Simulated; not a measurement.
# Ca3PbO (model cell, started as antiperovskite): phonon inputs changed, part 2 of 2

Aim: a phonon run on Ca3PbO (model cell, started as antiperovskite) at the usual settings, then tests of other inputs against it.

DFT LDA, scalar-relativistic, plane waves, PAW; PAW set soft_1.

So far, highest frequency on the path or at a solved wavevector (cm⁻¹): step 3 (the dispersion) 396.

**5. Test: symmetry off**

The change under test: symmetry off. The result should not change, only the cost. Against the base run the input also has no q mesh.

This step: DFT LDA, scalar-relativistic, plane waves, PAW; PAW set soft_1.

The input, input.yaml:

```yaml
crystal:
  lattice:
    - [4.7275928718, 0.0, 0.0]
    - [0.0, 4.7275928718, 0.0]
    - [0.0, 0.0, 4.7275928718]
  atoms:
    - { symbol: Pb, position: [0.0, 0.0, 0.0] }
    - { symbol: O, position: [0.5, 0.5, 0.5] }
    - { symbol: Ca, position: [0.5, 0.5, 0.0] }
    - { symbol: Ca, position: [0.5, 0.0, 0.5] }
    - { symbol: Ca, position: [0.0, 0.5, 0.5] }
  symmetry: { detect: false }
kpoints:
  mp_grid: { grid: [8, 8, 8] }
hamiltonian:
  xc: lda
  pseudopotentials: { kind: paw, paw: { folder: soft_1 }, xc_functional: pbe }
scf:
  occupations: { method: methfessel_paxton, width: 0.2 }
output:
  eigenvalues: true
phonons:
  method: dfpt
```

Run with:

```
$ dft run input.yaml --threads 4 --pin off --max-ram 16384MiB --backend cpu --events-out ev --progress --plain --runs-dir out
```

Numbers of over 12 decimals in the logs are rounded to 6 here.

Log:

```text
Engine: dft, aarch64-unknown-linux-gnu
Pseudopotentials: kind: paw
Pseudopotential: Pb, paw, valence charge 14, recommended cutoff 420 eV (normal), soft_1/Pb.paw
Pseudopotential: O, paw, valence charge 6, recommended cutoff 420 eV (normal), soft_1/O.paw
Pseudopotential: Ca, paw, valence charge 10, recommended cutoff 420 eV (normal), soft_1/Ca.paw
Functional definition: SPW92
  exchange = slater_x
  correlation = pw_c
Crystal: 5 atoms, lattice volume = 105.662 Å³
Basis set: ecut = 420 eV, 2103 PW (Γ), exchange–correlation on 64×64×64 points (8 copies of the dense FFT grid, shifted against one another)
Bands: 30, of which v1, the nominal top of the filled ones, is band 25 counted from 1 (24 counted from 0)
Symmetry: 1 space group operations
k-points: 260 of 512 (time reversal used)
Non-local potential: Pb, projectors of the file, l = 0: 2, l = 1: 2, l = 2: 2, l = 3: 1
Non-local potential: O, projectors of the file, l = 0: 2, l = 1: 2, l = 2: 1
Non-local potential: Ca, projectors of the file, l = 0: 3, l = 1: 2, l = 2: 2
PAW form: soft (Blöchl's): semilocal exchange-correlation on the pseudo side does not see the compensation charge
PAW frozen core: Pb, regenerated for the run's functional, and the local potential with it (the file was generated under x = pbe(κ = 0.804, μ = 0.219515), c = pbe(β = 0.066725))
PAW frozen core: O, regenerated for the run's functional, and the local potential with it (the file was generated under x = pbe(κ = 0.804, μ = 0.219515), c = pbe(β = 0.066725))
PAW frozen core: Ca, regenerated for the run's functional, and the local potential with it (the file was generated under x = pbe(κ = 0.804, μ = 0.219515), c = pbe(β = 0.066725))
PAW one-centre angular grid: Pb, 590 points (default); XC on 64 Gauss nodes
PAW one-centre angular grid: O, 110 points (default); XC on 64 Gauss nodes
PAW one-centre angular grid: Ca, 110 points (default); XC on 64 Gauss nodes
Initial density: superposition of atomic densities (chi_scale 0.1, normalization cell, long waves kept (reshape's long-wave potential 0.00 eV rms))
Initial wavefunctions: pseudopotential atomic-orbital guess
Functional: x = slater, c = lda
SCF iter   1: F=—  HF=-17486.717045 eV  |F-HF|=—  |Δ(HF+E_count)|=         —  Δρ=1.09e-1  dr2=1.44e1  ethr=3.10e-3  ⟨swp⟩=9.3  Hψ=87662  notcnv=0
automatic band count: the SCF goes on with 35 bands, as 30 were too few: they end inside the smearing window of the response
preconditioner: auto → Kerker (q_TF=auto, 2.408 Å⁻¹)  [metal: Δε(μ)=0.088 eV  Ē_g=16.550 eV  σ=0.200 eV  W_gap=0.34  n_scr=26 (ndim 8)  ℏωp=23.9 eV  f_vac=0.000  D(μ)=0.38/eV (n_scr^D=0)]
SCF iter   2: F=—  HF=-17483.645761 eV  |F-HF|=—  |Δ(HF+E_count)|=    3.07e0  S|Δr|=    0.00e0  Δρ=4.09e-2  dr2=1.58e0  ethr=3.10e-3  ⟨swp⟩=3.4  Hψ=21689  notcnv=0  defer=1035
preconditioner: auto → Resta (q_TF=auto, 2.408 Å⁻¹)  ε∞=2.9  [insulator: Δε(μ)=0.228 eV  Ē_g=17.356 eV  σ=0.200 eV  W_gap=0.67  n_scr=26 (ndim 8)  ℏωp=24.0 eV  f_vac=0.000  D(μ)=0.28/eV (n_scr^D=0)  ε∞_Penn≈2.9]
SCF iter   3: F=—  HF=-17483.331350 eV  |F-HF|=—  |Δ(HF+E_count)|=   3.14e-1  S|Δr|=    0.00e0  Δρ=1.25e-2  dr2=1.59e-1  ethr=3.10e-3  ⟨swp⟩=2.3  Hψ=16226  notcnv=0  defer=1052
SCF iter   4: F=—  HF=-17483.334486 eV  |F-HF|=—  |Δ(HF+E_count)|=   3.14e-3  S|Δr|=    0.00e0  Δρ=5.73e-3  dr2=2.50e-2  ethr=3.17e-4  ⟨swp⟩=2.1  Hψ=11220  notcnv=0  defer=1052
SCF iter   5: F=—  HF=-17483.338056 eV  |F-HF|=—  |Δ(HF+E_count)|=   3.57e-3  S|Δr|=    0.00e0  Δρ=7.51e-4  dr2=5.68e-4  ethr=5.00e-5  ⟨swp⟩=2.0  Hψ=11385  notcnv=0  defer=1052
SCF iter   6: F=—  HF=-17483.338056 eV  |F-HF|=—  |Δ(HF+E_count)|=   3.20e-7  S|Δr|=    0.00e0  Δρ=1.00e-4  dr2=8.35e-6  ethr=1.14e-6  ⟨swp⟩=2.4  Hψ=11605  notcnv=0  defer=1052
SCF iter   7: F=—  HF=-17483.338057 eV  |F-HF|=—  |Δ(HF+E_count)|=   1.34e-6  S|Δr|=    0.00e0  Δρ=1.49e-5  dr2=3.50e-7  ethr=1.67e-8  ⟨swp⟩=2.4  Hψ=13272  notcnv=0  defer=1052
SCF iter   8: F=—  HF=-17483.338057 eV  |F-HF|=—  |Δ(HF+E_count)|=   1.53e-7  S|Δr|=    0.00e0  Δρ=3.41e-6  dr2=1.61e-8  ethr=7.00e-10  ⟨swp⟩=2.0  Hψ=11627  notcnv=0  defer=1052
SCF iter   9: F=—  HF=-17483.338057 eV  |F-HF|=—  |Δ(HF+E_count)|=   4.84e-9  S|Δr|=    0.00e0  Δρ=8.83e-7  dr2=1.12e-9  ethr=3.22e-11  ⟨swp⟩=2.0  Hψ=13706  notcnv=0  defer=1052
SCF iter  10: F=—  HF=-17483.338057 eV  |F-HF|=—  |Δ(HF+E_count)|=  3.09e-10  S|Δr|=    0.00e0  Δρ=1.94e-7  dr2=2.98e-11  ethr=2.25e-12  ⟨swp⟩=2.2  Hψ=13281  notcnv=0  defer=1052
SCF iter  11: F=-17483.338057 eV  HF=-17483.338057 eV  |F-HF|=3.64e-12  |Δ(HF+E_count)|=  7.28e-12  S|Δr|=    0.00e0  Δρ=3.34e-8  dr2=1.15e-12  ethr=1.00e-12  ⟨swp⟩=13.6  Hψ=53231  notcnv=0
SCF 1 converged in 11 iterations: F = -17483.338057 eV  dr2 = 1.15e-12
[...]
DFPT response loops at Γ: preconditioner auto → Kerker (q_TF=auto, 2.408 Å⁻¹) (partly filled bands, converged f_vac=0.000); β = 1.00, the filter's whole step (`scf.mixing.beta` (0.50) is not read by the response loops under this deck's `scf.mixing.preconditioner`; to damp them name `kerker` or `kerker_dos`, under which they read `scf.mixing.beta`, and type it under 1.00, their step now; both keys bind the ground state too); Broyden in place of MSR1
```

Elapsed: 4 min, on 4 threads of Arm Neoverse V2, shared host; peak memory 2.8 GiB.

The run was cut off at the time limit after its SCF cycle had converged; no result of it is taken.

The program's message: “Warning:”

**6. Summary of results**

* highest optical mode at the zone centre (no LO-TO term), base: 304 cm⁻¹
* lowest optical zone-centre mode, base: 107 cm⁻¹

**Reading.** With finite displacements in the unit cell alone the run was refused at the start: finite displacements without a supercell. With symmetry off the run was stopped at its time limit after 240 s, which says nothing on the setting. With no gap, or one that is small against the smearing, the frequencies hang on the k mesh and the smearing, most of all near Kohn anomalies. Spin-orbit coupling is left out, which can matter for the heavy elements here. The PAW files were made for PBE and serve the other functionals too. The starting cell was built on a prototype and not taken from a measurement, so the phase need not exist. These are harmonic frequencies at zero temperature: anharmonic shifts, linewidths and thermal expansion are left out.

[Logs are printed without paths, hosts, clocks, repeated set-up lines and the standing remarks that a program may print on its own settings, such as how far it seeks lower states.]

[Hosts, paths, dates, database ids (printed as entryN), source tags and the programs' standing remarks are cut or masked in the printed files.]
